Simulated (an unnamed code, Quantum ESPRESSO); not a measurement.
**AlAs [001], zinc blende: pulling along c**

The c axis is held at a set length while the cell relaxes sideways. How do the lateral strain and the stress follow? The strained cell has c along the load; unstrained it is a = 4.0122 Å, b = 4.0122 Å, c = 5.6742 Å, α = 90.00°, β = 90.00°, γ = 90.00°, with 4 atoms.

Calculated with Quantum ESPRESSO 7.5, PBEsol, PseudoDojo 0.4.1 norm-conserving potentials, cutoff 1170 eV, Fermi–Dirac smearing 0.02 eV, k-mesh 7×7×5, no spin polarisation, no spin-orbit coupling.

Relaxed positions at 0 %:

```csv
atom,x,y,z
As,0.5000,0.0000,0.7500
As,0.0000,0.5000,0.2500
Al,0.0000,0.0000,0.0000
Al,0.5000,0.5000,0.5000
```

| ε_c (%) | a (Å) | c (Å) | ε_a (%) | σ (GPa, tension positive) |
| --- | --- | --- | --- | --- |
| −3 | 4.0546 | 5.5039 | 1.055 | −1.94 |
| −1 | 4.0263 | 5.6174 | 0.351 | −0.65 |
| 0 | 4.0124 | 5.6742 | 0.004 | 0.03 |
| 1 | 3.9996 | 5.7309 | −0.316 | 0.78 |
| 2 | 3.9867 | 5.7876 | −0.635 | 1.55 |
| 3 | 3.9745 | 5.8444 | −0.941 | 2.35 |

**Question.** Fit both responses and give the free strain and the stress at −2 %, a row left out above.

Least squares with y = y0 + y1 ε + y2 ε² (ε in %) gives ε_a = 0.009 + (−0.3328) ε + (0.0053) ε² and σ = 0.04 + (0.715) ε + (0.018) ε² GPa. The linear terms put the ratio of free to applied strain at −0.333 and the Young modulus at 72 GPa.

At −2 % the free strain comes out as 0.696 %. The run itself gives 0.700 %, so the estimate misses by 0.004 %; the fitted rows themselves lie up to 0.005 % off the law.

The stress comes out as −1.32 GPa. The run itself gives −1.31 GPa, so the estimate misses by 0.01 GPa, a rounding's worth.

Along a cube axis ν = C12/(C11 + C12) and Y = (C11 − C12)(C11 + 2C12)/(C11 + C12), so C11 = Y(1 − ν)/[(1 + ν)(1 − 2ν)] = 107 GPa and C12 = 53 GPa.

The positive ε² term means that the crystal stiffens in tension.

The same fit over all rows at other levels or in other programs gives the strain ratio = −0.333 with PBEsol (Quantum ESPRESSO, GBRV) and −0.332 with PBEsol (unnamed code).

Wall times in the study that this comes from, which may hold more runs than are used here (PBEsol, AlAs), on shared hosts:

| program | run | atoms | k-mesh | cutoff | hardware | runs | wall time |
| --- | --- | --- | --- | --- | --- | --- | --- |
| unnamed code | cell relaxation | 2 | 9×9×9 | 600 eV | 4 threads of Arm Neoverse V1 | 1 | 4.5 s |
| unnamed code | cell relaxation and bands | 4 | 7×7×5 | 600 eV | 4 threads of Arm Neoverse V1 | 7 | 13 to 16 s each |

[Logs are printed without paths, hosts, clocks, repeated set-up lines and the standing remarks that a program may print on its own settings, such as how far it seeks lower states.]
